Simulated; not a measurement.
# How well the gap of MoS2/MoSSe (van der Waals superlattice) (P3m1) can be computed

Wanted: the gap of MoS2/MoSSe (van der Waals superlattice) (P3m1) by functionals, hybrids and G0W0, carried to the basis limit, with what remains uncertain.

Main program and level: unnamed code; density functionals, hybrids, G0W0, plane waves, PAW.

The structure was built from a prototype and need not be the compound's stable phase.

### Step 1. The starting structure

Symmetry: P3m1, No. 156, trigonal system. The conventional cell has a = 3.219 Å, b = 3.219 Å, c = 12.530 Å, α = 90.00°, β = 90.00°, γ = 120.00°. Nearest to Mo lie 6 S at 2.43 Å. S has 3 Mo at 2.43 Å nearest. Nearest to S lie 3 Mo at 2.43 Å. Mo has 3 Se at 2.47 Å and 3 S at 2.47 Å nearest. Nearest to S lie 3 Mo at 2.47 Å. Se has 3 Mo at 2.47 Å nearest. It derives from Mo1S1Se1. Farther neighbours and most contacts between anions are not listed.

The start is a generated structure, not a measured one.

### Step 2. Relaxing the structure

A relaxation at this level of theory: leftover forces would pass straight into the levels.

This step: DFT, PBEsol-D3(BJ), plane waves, PAW; PAW set soft_1.

File input.yaml:

```yaml
crystal:
  lattice:
    - [3.21875, 0.0, 0.0]
    - [-1.609375, 2.7875192684, 0.0]
    - [0.0, 0.0, 12.5300000031]
  atoms:
    - { symbol: Mo, position: [0.3333333333, 0.6666666667, 0.2490023944] }
    - { symbol: S, position: [0.6666666667, 0.3333333333, 0.3743016761] }
    - { symbol: S, position: [0.6666666667, 0.3333333333, 0.1237031125] }
    - { symbol: Mo, position: [0.0, 0.0, 0.7470071826] }
    - { symbol: S, position: [0.3333333333, 0.6666666667, 0.8762968875] }
    - { symbol: Se, position: [0.3333333333, 0.6666666667, 0.6177174779] }
kpoints:
  mp_grid: { grid: [9, 9, 2] }
hamiltonian:
  xc: pbesol
  dispersion: d3bj
  pseudopotentials: { kind: paw, paw: { folder: soft_1 }, xc_functional: pbe }
scf:
  occupations: { method: fermi_dirac, width: 0.02 }
relax:
  f_tol: 0.01
  max_steps: 100
  cell: {}
output:
  write_density: true
  write_potential: true
  elf: true
  volumetric_format: npy
```

The run is started by

```console
$ dft run input.yaml --threads 2 --pin off --max-ram 92160MiB --backend cuda --events-out ev --progress --plain --runs-dir out --devices 1 --max-vram 13GiB
```

Numbers of over 12 decimals in the logs are rounded to 6 here.

The log of the run:

```text
GPUs: using 1 of 1 available (devices: 1).
Engine: dft, x86_64-unknown-linux-gnu
Pseudopotentials: kind: paw
Pseudopotential: Mo, paw, valence charge 14, recommended cutoff 420 eV (normal), soft_1/Mo.paw
Pseudopotential: S, paw, valence charge 6, recommended cutoff 420 eV (normal), soft_1/S.paw
Pseudopotential: Se, paw, valence charge 16, recommended cutoff 420 eV (normal), soft_1/Se.paw
Functional definition: PBEsol
  exchange = pbesol_x
  correlation = pbesol_c
device memory: the entry about to start is reckoned to put 1.5 GiB on a device that reports 48.8 GiB free (of which the cap on the GPU budget leaves the run 13.0 GiB)
GPU FFT provider: cuFFT
GPU libraries: cuBLAS 13.8.2, cuFFT 12.4.0, cuSOLVER 12.3.4
Crystal: 6 atoms, lattice volume = 112.423 Å³
Basis set: ecut = 420 eV, 2237 PW (Γ), exchange–correlation on 48×48×180 points (8 copies of the dense FFT grid, shifted against one another)
Bands: 38, of which v1, the nominal top of the filled ones, is band 31 counted from 1 (30 counted from 0)
Symmetry: 6 space group operations
Space group: P3m1 (ITA 156), of the structure as read, at distance tolerance 4.8e-5 Å
k-points: 24 of 162 (time reversal used)
Non-local potential: Mo, projectors of the file, l = 0: 3, l = 1: 2, l = 2: 2, l = 3: 1
Non-local potential: S, projectors of the file, l = 0: 2, l = 1: 2, l = 2: 1
Non-local potential: Se, projectors of the file, l = 0: 2, l = 1: 2, l = 2: 3, l = 3: 1
PAW form: soft (Blöchl's): semilocal exchange-correlation on the pseudo side does not see the compensation charge
PAW frozen core: Mo, regenerated for the run's functional, and the local potential with it (the file was generated under x = pbe(κ = 0.804, μ = 0.219515), c = pbe(β = 0.066725))
PAW frozen core: S, regenerated for the run's functional, and the local potential with it (the file was generated under x = pbe(κ = 0.804, μ = 0.219515), c = pbe(β = 0.066725))
PAW frozen core: Se, regenerated for the run's functional, and the local potential with it (the file was generated under x = pbe(κ = 0.804, μ = 0.219515), c = pbe(β = 0.066725))
PAW one-centre angular grid: Mo, 590 points (default); XC on 64 Gauss nodes
PAW one-centre angular grid: S, 110 points (default); XC on 64 Gauss nodes
PAW one-centre angular grid: Se, 590 points (default); XC on 64 Gauss nodes
Initial density: superposition of atomic densities (chi_scale 0.1, normalization cell), built separately for each of the 2 bonded fragments (scf.initial_density.interfragment_charge_transfer: auto; true builds it for the cell as a whole; a typed value also counts as a typed key of the start: scf.initial_density.chi_scale says what that changes, if anything)
Initial wavefunctions: pseudopotential atomic-orbital guess
[...]
SCF converged after 6 iterations
Free energy (F): -17881.719044 eV
Harris-Foulkes:  -17881.719044 eV  (|F-HF|=3.64e-12)
Internal energy: -17881.719044 eV  (E = F + TS)
E sigma→0 (E₀):  -17881.719044 eV
Entropy (-TS):   -0.000000 eV (-0.000 meV/atom)
Fermi energy:    13.286516 eV
--- Per-component energies (eV) ---
  E_band       = -568.136688
  E_kinetic    = 1279.737781
  E_local      = -6610.454462  (includes V_loc(G=0)·N_el)
  E_nonlocal   = 51.624978
  E_hartree    = 3016.091494
  E_xc         = -702.892410
  E_vxc        = -781.691877  (∫ρ·V_xc dr)
  E_paw        = -10171.577303  (= ΣΔE_a)
  E_vpaw       = -539.535831  (= ΣTr[D̂ρ^β])
  E_aug_tail   = -0.000277  (compensation charges beyond the density's cutoff)
  E_ewald      = -4743.341228
  E_disp       = -2.520518  (pairwise vdW)
  E_core_change = 1.612900  (= ΣΔE_core)
  E_smearing   = -0.000000  (= −TS)
  E_closure    = 0.000000  (closes the sum)
  Σ components = -17881.719044   (vs F -17881.719044, Δ=0.00e0)
--- Forces (eV/Å), atoms counted from 1 ---
  atom   1  Mo     0.00000000     0.00000000    -0.00040213
  atom   2  S      0.00000000     0.00000000     0.00140247
  atom   3  S      0.00000000     0.00000000    -0.00113081
  atom   4  Mo    -0.00000000    -0.00000000    -0.00144026
  atom   5  S      0.00000000     0.00000000     0.00186732
  atom   6  Se     0.00000000     0.00000000    -0.00029770
  max |Σ_I F_I| component: 1.11e-6 eV/Å
--- Stress (GPa, compression-positive) ---
       -0.002900       0.000000       0.000000
        0.000000      -0.002900       0.000000
        0.000000       0.000000      -0.006711
  P = ⅓ Tr σ = -0.0042 GPa (-0.042 kbar)
--- Band table (eV; the first three rows and the last of 24) ---
  k-point 0: bands = [... 27 lower, 11.2214, 11.3090, 12.0908, 13.0439, 14.7156, 14.7156, 14.9690, 14.9690, ... 3 higher]
  k-point 1: bands = [... 27 lower, 11.2200, 11.2200, 12.5354, 12.9571, 14.7256, 14.7256, 14.9333, 14.9333, ... 3 higher]
  k-point 2: bands = [... 27 lower, 10.9802, 11.3586, 12.1027, 12.5771, 14.6084, 14.6783, 14.7374, 15.0239, ... 3 higher]
  k-point 23: bands = [... 27 lower, 9.7037, 9.9642, 11.8798, 12.3363, 13.6629, 14.1289, 14.6543, 14.7990, ... 3 higher]
--- Relaxed structure (6 steps of the walk, 6 accepted, 1 SCFs on fresh bases) ---
  F+E_penalty+E_count = -17881.71904438 eV   max|allowed force component| = 1.868e-3 eV/Å   (the final SCF, on the basis selected at the relaxed cell)
  cell:  # Å, volume = 100.8706 Å³
    - [3.144473, 0, 0]
    - [-1.572237, 2.723194, 0]
    - [0, 0, 11.779807]
  atoms:
    - { symbol: Mo, position: [0.333333, 0.666667, 0.244122] }
    - { symbol: S, position: [0.666667, 0.333333, 0.375572] }
    - { symbol: S, position: [0.666667, 0.333333, 0.112396] }
    - { symbol: Mo, position: [-1.850371707681668e-17, -3.3923481307901146e-17, 0.756990] }
    - { symbol: S, position: [0.333333, 0.666667, 0.887305] }
    - { symbol: Se, position: [0.333333, 0.666667, 0.611643] }
```

Elapsed: 12 s, on 1 × NVIDIA H100 80GB HBM3 (shared by 6 runs) with 2 threads of AMD EPYC 7R13 (Zen 3), shared host; peak memory 1 GiB; 9.6 s of CPU time.

Relaxation path:

| step | energy less that of the first step (eV) | largest force component (eV/Å) | pressure (GPa) | volume (Å³) |
| --- | --- | --- | --- | --- |
| 1 | 0.0000 | 2.4646 | -7.44 | 112.42 |
| 2 | -0.1914 | 0.7032 | 4.49 | 97.04 |
| 3 | -0.3382 | 0.1155 | -0.90 | 102.21 |
| 4 | -0.3404 | 0.0739 | -0.66 | 101.95 |
| 5 | -0.3450 | 0.0160 | -0.05 | 100.92 |
| 6 | -0.3450 | 0.0015 | 0.00 | 100.87 |
| 7* | -0.3431 | 0.0019 | 0.00 | 100.87 |

Relaxation steps marked * repeat the geometry before them on a plane-wave basis chosen anew for their cell, so energy and pressure can jump there.

The run keeps the 6 symmetry operations that it works with, so distortions that break them were not tested.

| conventional cell, symmetrised | before | after | change |
| --- | --- | --- | --- |
| a (Å) | 3.219 | 3.144 | -2.3 % |
| b (Å) | 3.219 | 3.144 | -2.3 % |
| c (Å) | 12.530 | 11.780 | -6.0 % |
| volume (Å³/atom) | 18.74 | 16.81 | -10.3 % |

The atoms that moved most (Å, as changes of fractional coordinates times the final cell):

| atom | dx | dy | dz | length |
| --- | --- | --- | --- | --- |
| S3 | 0.000 | 0.000 | -0.133 | 0.133 |
| S5 | 0.000 | 0.000 | 0.130 | 0.130 |
| Mo4 | 0.000 | 0.000 | 0.118 | 0.118 |
| Se6 | 0.000 | 0.000 | -0.072 | 0.072 |
| Mo1 | 0.000 | 0.000 | -0.057 | 0.057 |
| S2 | 0.000 | 0.000 | 0.015 | 0.015 |

The relaxed structure:

```xyz
6
Lattice="3.1445 0.0000 0.0000 -1.5722 2.7232 0.0000 0.0000 0.0000 11.7798" Properties=species:S:1:pos:R:3 pbc="T T T"
Mo    0.0000    1.8155    2.8757
S     1.5722    0.9077    4.4242
S     1.5722    0.9077    1.3240
Mo    0.0000    0.0000    8.9172
S     0.0000    1.8155   10.4523
Se    0.0000    1.8155    7.2050
```

### Step 3. PBEsol bands

Levels along a band path, at the cheap level, show where the edges lie and whether the meshes to come will hold them.

This step: DFT, PBEsol, plane waves, PAW; PAW set soft_1.

File input.yaml:

```yaml
crystal:
  lattice:
    - [3.1444730757, 0.0, 0.0]
    - [-1.5722365378, 2.7231935651, 0.0]
    - [0.0, 0.0, 11.7798069796]
  atoms:
    - { symbol: Mo, position: [0.3333333333, 0.6666666667, 0.244121805] }
    - { symbol: S, position: [0.6666666667, 0.3333333333, 0.375572156] }
    - { symbol: S, position: [0.6666666667, 0.3333333333, 0.1123964636] }
    - { symbol: Mo, position: [0.0, 0.0, 0.7569898928] }
    - { symbol: S, position: [0.3333333333, 0.6666666667, 0.8873050472] }
    - { symbol: Se, position: [0.3333333333, 0.6666666667, 0.6116433664] }
kpoints:
  mp_grid: { grid: [12, 12, 2] }
  band_path:
    path:
      - [[0.0, 0.0, 0.0], [0.5, 0.0, 0.0], [0.33333333, 0.33333333, 0.0], [0.0, 0.0, 0.0], [0.0, 0.0, 0.5], [0.5, 0.0, 0.5], [0.33333333, 0.33333333, 0.5], [0.0, 0.0, 0.5]]
      - [[0.5, 0.0, 0.5], [0.5, 0.0, 0.0]]
      - [[0.33333333, 0.33333333, 0.5], [0.33333333, 0.33333333, 0.0]]
    npoints: 10
hamiltonian:
  xc: pbesol
  pseudopotentials: { kind: paw, paw: { folder: soft_1 }, xc_functional: pbe }
scf:
  occupations: { method: fermi_dirac, width: 0.02 }
  n_extra_bands: 6
output:
  eigenvalues: true
  forces: true
  stress: true
  write_density: true
  write_potential: true
  elf: true
  volumetric_format: npy
```

The log of the run:

```text
[...]
GPUs: using 1 of 1 available (devices: 1).
[...]
GPU FFT provider: cuFFT
GPU libraries: cuBLAS 13.8.2, cuFFT 12.4.0, cuSOLVER 12.3.4
Crystal: 6 atoms, lattice volume = 100.871 Å³
Basis set: ecut = 420 eV, 1971 PW (Γ), exchange–correlation on 48×48×160 points (8 copies of the dense FFT grid, shifted against one another)
Bands: 37, of which v1, the nominal top of the filled ones, is band 31 counted from 1 (30 counted from 0)
Symmetry: 6 space group operations
[...]
k-points: 38 of 288 (time reversal used)
[...]
GPU buffer pool allocated for 46080 grid points (all kernels)
[...]
SCF iter   1: F=—  HF=-17880.998231 eV  |F-HF|=—  |Δ(HF+E_count)|=         —  Δρ=5.71e-2  dr2=6.99e0  ethr=3.10e-3  ⟨swp⟩=9.2  Hψ=6968  notcnv=0
[...]
SCF iter   9: F=-17879.198641 eV  HF=-17879.198641 eV  |F-HF|=1.87e-9  |Δ(HF+E_count)|=   1.23e-7  Δρ=3.41e-6  dr2=1.06e-8  ethr=1.61e-10  ⟨swp⟩=17.2  Hψ=11376  notcnv=0
SCF 1 converged in 9 iterations: F = -17879.198641 eV  dr2 = 1.06e-8
[...]
NSCF: frozen V_eff on 93 k-points
SCF converged after 9 iterations
Free energy (F): -17879.198641 eV
[...]
Internal energy: -17879.198640 eV  (E = F + TS)
E sigma→0 (E₀):  -17879.198640 eV
Entropy (-TS):   -0.000000 eV (-0.000 meV/atom)
Fermi energy:    13.256518 eV
[...]
--- Forces (eV/Å), atoms counted from 1 ---
  atom   1  Mo     0.00000000     0.00000000     0.00209747
  atom   2  S      0.00000000    -0.00000000    -0.01379948
  atom   3  S      0.00000000     0.00000000     0.01432345
  atom   4  Mo    -0.00000000     0.00000000    -0.00630920
  atom   5  S      0.00000000     0.00000000    -0.01244163
  atom   6  Se     0.00000000     0.00000000     0.01607930
  max |Σ_I F_I| component: 5.01e-5 eV/Å
--- Stress (GPa, compression-positive) ---
        4.093869      -0.000000      -0.000000
       -0.000000       4.093869       0.000000
       -0.000000       0.000000       4.199506
  P = ⅓ Tr σ = 4.1291 GPa (41.291 kbar)
--- Band table (eV; the first three rows and the last of 38) ---
  k-point 0: bands = [... 27 lower, 11.2215, 11.3091, 12.0908, 13.0439, 14.7156, 14.7156, 14.9689, 14.9689, ... 2 higher]
  k-point 1: bands = [... 27 lower, 11.2201, 11.2201, 12.5354, 12.9572, 14.7255, 14.7255, 14.9332, 14.9332, ... 2 higher]
  k-point 2: bands = [... 27 lower, 11.0724, 11.3459, 12.1465, 12.7702, 14.6320, 14.8217, 14.8312, 14.9005, ... 2 higher]
  k-point 37: bands = [... 27 lower, 9.7036, 9.9643, 11.8797, 12.3363, 13.6629, 14.1291, 14.6543, 14.7990, ... 2 higher]
```

The job ended after 5.5 s (1 × NVIDIA H100 80GB HBM3 (shared by 6 runs) with 2 threads; peak memory 0.99 GiB).

Reading the cycles: dr2 is the Hartree energy of the density residual (eV), the measure of convergence; HF is the Harris–Foulkes estimate of the energy, which meets the free energy F at convergence.

This step gave:

| Quantity | Value |
| --- | --- |
| pressure | 4.129 GPa |
| filled bands | 31 |
| gap | 0.4365 eV |
| valence top at | Γ |
| conduction bottom at | k = (0.200, 0.200, 0.000) |
| least direct gap | 1.327 eV |

The gap is indirect, with the least direct gap 0.89 eV higher. The pressure of 4 GPa says that this functional would expand the cell; it is kept.

Electronic bands along the path, in eV, zero at the top of the highest nominally filled band:

| point | band 28 | band 29 | band 30 | band 31 | band 32 | band 33 | band 34 | band 35 |
| --- | --- | --- | --- | --- | --- | --- | --- | --- |
| Γ | -1.82 | -1.73 | -0.95 | 0.00 | 1.67 | 1.67 | 1.93 | 1.93 |
| halfway | -2.04 | -2.00 | -1.79 | -1.48 | 0.80 | 1.20 | 1.83 | 1.84 |
| M | -2.18 | -1.92 | -1.47 | -1.29 | 1.23 | 1.68 | 1.68 | 2.11 |
| halfway | -3.01 | -2.62 | -1.53 | -0.97 | 1.10 | 1.44 | 1.98 | 2.11 |
| K | -3.49 | -2.75 | -1.19 | -0.76 | 0.62 | 1.13 | 1.84 | 2.02 |
| halfway | -2.27 | -2.00 | -1.80 | -1.37 | 0.46 | 1.20 | 1.52 | 1.64 |
| Γ | -1.82 | -1.73 | -0.95 | 0.00 | 1.67 | 1.67 | 1.93 | 1.93 |
| halfway | -1.82 | -1.82 | -0.70 | -0.04 | 1.68 | 1.68 | 1.91 | 1.91 |
| A | -1.82 | -1.82 | -0.51 | -0.09 | 1.68 | 1.68 | 1.89 | 1.89 |
| halfway | -2.27 | -2.04 | -1.83 | -1.48 | 1.15 | 1.26 | 1.35 | 1.71 |
| L | -2.12 | -1.78 | -1.51 | -1.34 | 1.22 | 1.64 | 1.67 | 2.06 |
| halfway | -2.87 | -2.80 | -1.48 | -0.94 | 1.12 | 1.45 | 1.90 | 2.25 |
| H | -3.34 | -3.08 | -1.16 | -0.71 | 0.62 | 1.09 | 1.61 | 1.76 |
| halfway | -2.27 | -2.05 | -1.89 | -1.40 | 0.80 | 1.03 | 1.48 | 1.53 |
| A | -1.82 | -1.82 | -0.51 | -0.09 | 1.68 | 1.68 | 1.89 | 1.89 |
| jump to L | -2.12 | -1.78 | -1.51 | -1.34 | 1.22 | 1.64 | 1.67 | 2.06 |
| halfway | -2.15 | -1.85 | -1.49 | -1.31 | 1.23 | 1.66 | 1.67 | 2.09 |
| M | -2.18 | -1.92 | -1.47 | -1.29 | 1.23 | 1.68 | 1.68 | 2.11 |
| jump to H | -3.34 | -3.08 | -1.16 | -0.71 | 0.62 | 1.09 | 1.61 | 1.76 |
| halfway | -3.41 | -2.88 | -1.18 | -0.73 | 0.62 | 1.11 | 1.77 | 1.80 |
| K | -3.49 | -2.75 | -1.19 | -0.76 | 0.62 | 1.13 | 1.84 | 2.02 |

Electrostatic potential energy in the ca plane at fractional y = 0.667, with atoms of Mo and S and Se within 0.2 Å of it. With pseudopotentials it is smooth inside the atoms' cores, unlike the true potential.

Values in eV, 5 rows by 16 columns, each cell a mean:
```
 15   7   7  11  11   8   6  15  16  14  12   3  -5  10  15  16
 16  11   9   2   2   9  10  15  15   7   7   7   3   9   8  15
 16  15   6 -33 -35   3  15  16   8   2   0   8  11 -10 -24   3
 17  16   4 -39 -41   0  15  16   7   7   3   7  12 -16 -26  -1
 16  13   9 -10 -11   8  13  16  13   1   1   8   7   4  -3  12
```
Columns run along c (11.8 Å; values clipped at the 3rd and 97th percentile), rows up along a (3.1 Å). Atoms in or near the plane, at fractional coordinates: Mo at (0.24, 0.33), S at (0.89, 0.33), Se at (0.61, 0.33).

Valence density in the ca plane at fractional y = 0.667, with atoms of Mo and S and Se within 0.2 Å of it. It is the smooth field of the valence electrons, not physical close to the nuclei.

Ten steps, logarithmic in the rise over the least value, from '0' (0 e/Å³) to '9' (35 e/Å³), each cell a mean:
```
001111111111111000000011221100000
001111110111111000000011221100000
000111112111110000011111111111100
000011345421100000234321111222210
000002466531000001379731101221221
000002466531000001389731101221221
000011345421000001245421111222221
000111122211110000112111111111100
```
Columns run along c (11.8 Å), rows up along a (3.1 Å). Atoms in or near the plane, at fractional coordinates: Mo at (0.24, 0.33), S at (0.89, 0.33), Se at (0.61, 0.33).

### Step 4. PBEsol+SOC

The many-body steps leave out spin-orbit coupling, so its effect is taken from a two-component run, with twice the bands.

This step: DFT, PBEsol with spin-orbit coupling, plane waves, PAW; PAW set soft_1.

input.yaml, the sections that differ from step 3:

```yaml
kpoints:
  mp_grid: { grid: [12, 12, 2] }
  band_path:
    path:
      - [0.0, 0.0, 0.0]
      - [0.5, 0.0, 0.0]
      - [0.33333333, 0.33333333, 0.0]
      - [0.0, 0.0, 0.5]
      - [0.5, 0.0, 0.5]
      - [0.33333333, 0.33333333, 0.5]
      - [0.199999998, 0.199999998, 0.0]
    npoints: 1
hamiltonian:
  xc: pbesol
  pseudopotentials: { kind: paw_fr, paw: { folder: soft_1 }, xc_functional: pbe }
scf:
  occupations: { method: fermi_dirac, width: 0.02 }
  n_extra_bands: 12
magnetization:
  noncollinear: true
  spin_orbit: true
# crystal, output: as in step 3
```

The log of the run:

```text
[...]
GPUs: using 1 of 1 available (devices: 1).
[...]
non-collinear run that drives no moment, with spin-orbit: no starting moment large enough to seed its density (crystal.atoms[].spin), no starting occupations that ask for one, no magnetisation constraint and no magnetic field, so the semilocal B_xc is pinned to zero
[...]
k-point 1: bands = [... 58 lower, 12.5413, 12.5413, 12.9603, 12.9603, 14.6846, 14.6846, 14.7627, 14.7627, ... 8 higher]
  k-point 2: bands = [... 58 lower, 12.1252, 12.1681, 12.7728, 12.7767, 14.6189, 14.6298, 14.8073, 14.8184, ... 8 higher]
  k-point 37: bands = [... 58 lower, 11.8095, 11.9532, 12.2564, 12.4221, 13.6605, 13.6620, 14.1221, 14.1295, ... 8 higher]
[key lines of the parts left out:]
SCF converged after 11 iterations
Magnetization: |M| = 0.0000 μB,  M = (+0.0000, +0.0000, +0.0000) μB
Free energy (F): -17881.661742 eV
Fermi energy:    13.257287 eV
P = ⅓ Tr σ = 4.1383 GPa (41.383 kbar)
```

It took 12 s on 1 × NVIDIA H100 80GB HBM3 (shared by 6 runs) with 2 threads; peak memory 1.2 GiB.

This step gave:

```yaml
pressure: 4.138 GPa
gap: 0.4063 eV
valence_top_at: Γ
conduction_bottom_at: k = (0.200, 0.200, 0.000)
least_direct_gap: 1.238 eV
```

The gap stands −0.03 eV against PBEsol.

(Continued in part 2 of 2.)

[Paths, hosts, dates, memory and timing lines, banners, echoed tables and standing remarks are left out of the program output.]

[Logs are printed without paths, hosts, clocks, repeated set-up lines and the standing remarks that a program may print on its own settings, such as how far it seeks lower states.]

[Runs of the session that timed out or met a known fault of the program may be left out.]

[Cells called generated may have been cut or substituted from an entry of the Crystallography Open Database or the Materials Project.]

[Hosts, paths, dates, database ids (printed as entryN), source tags and the programs' standing remarks are cut or masked in the printed files.]
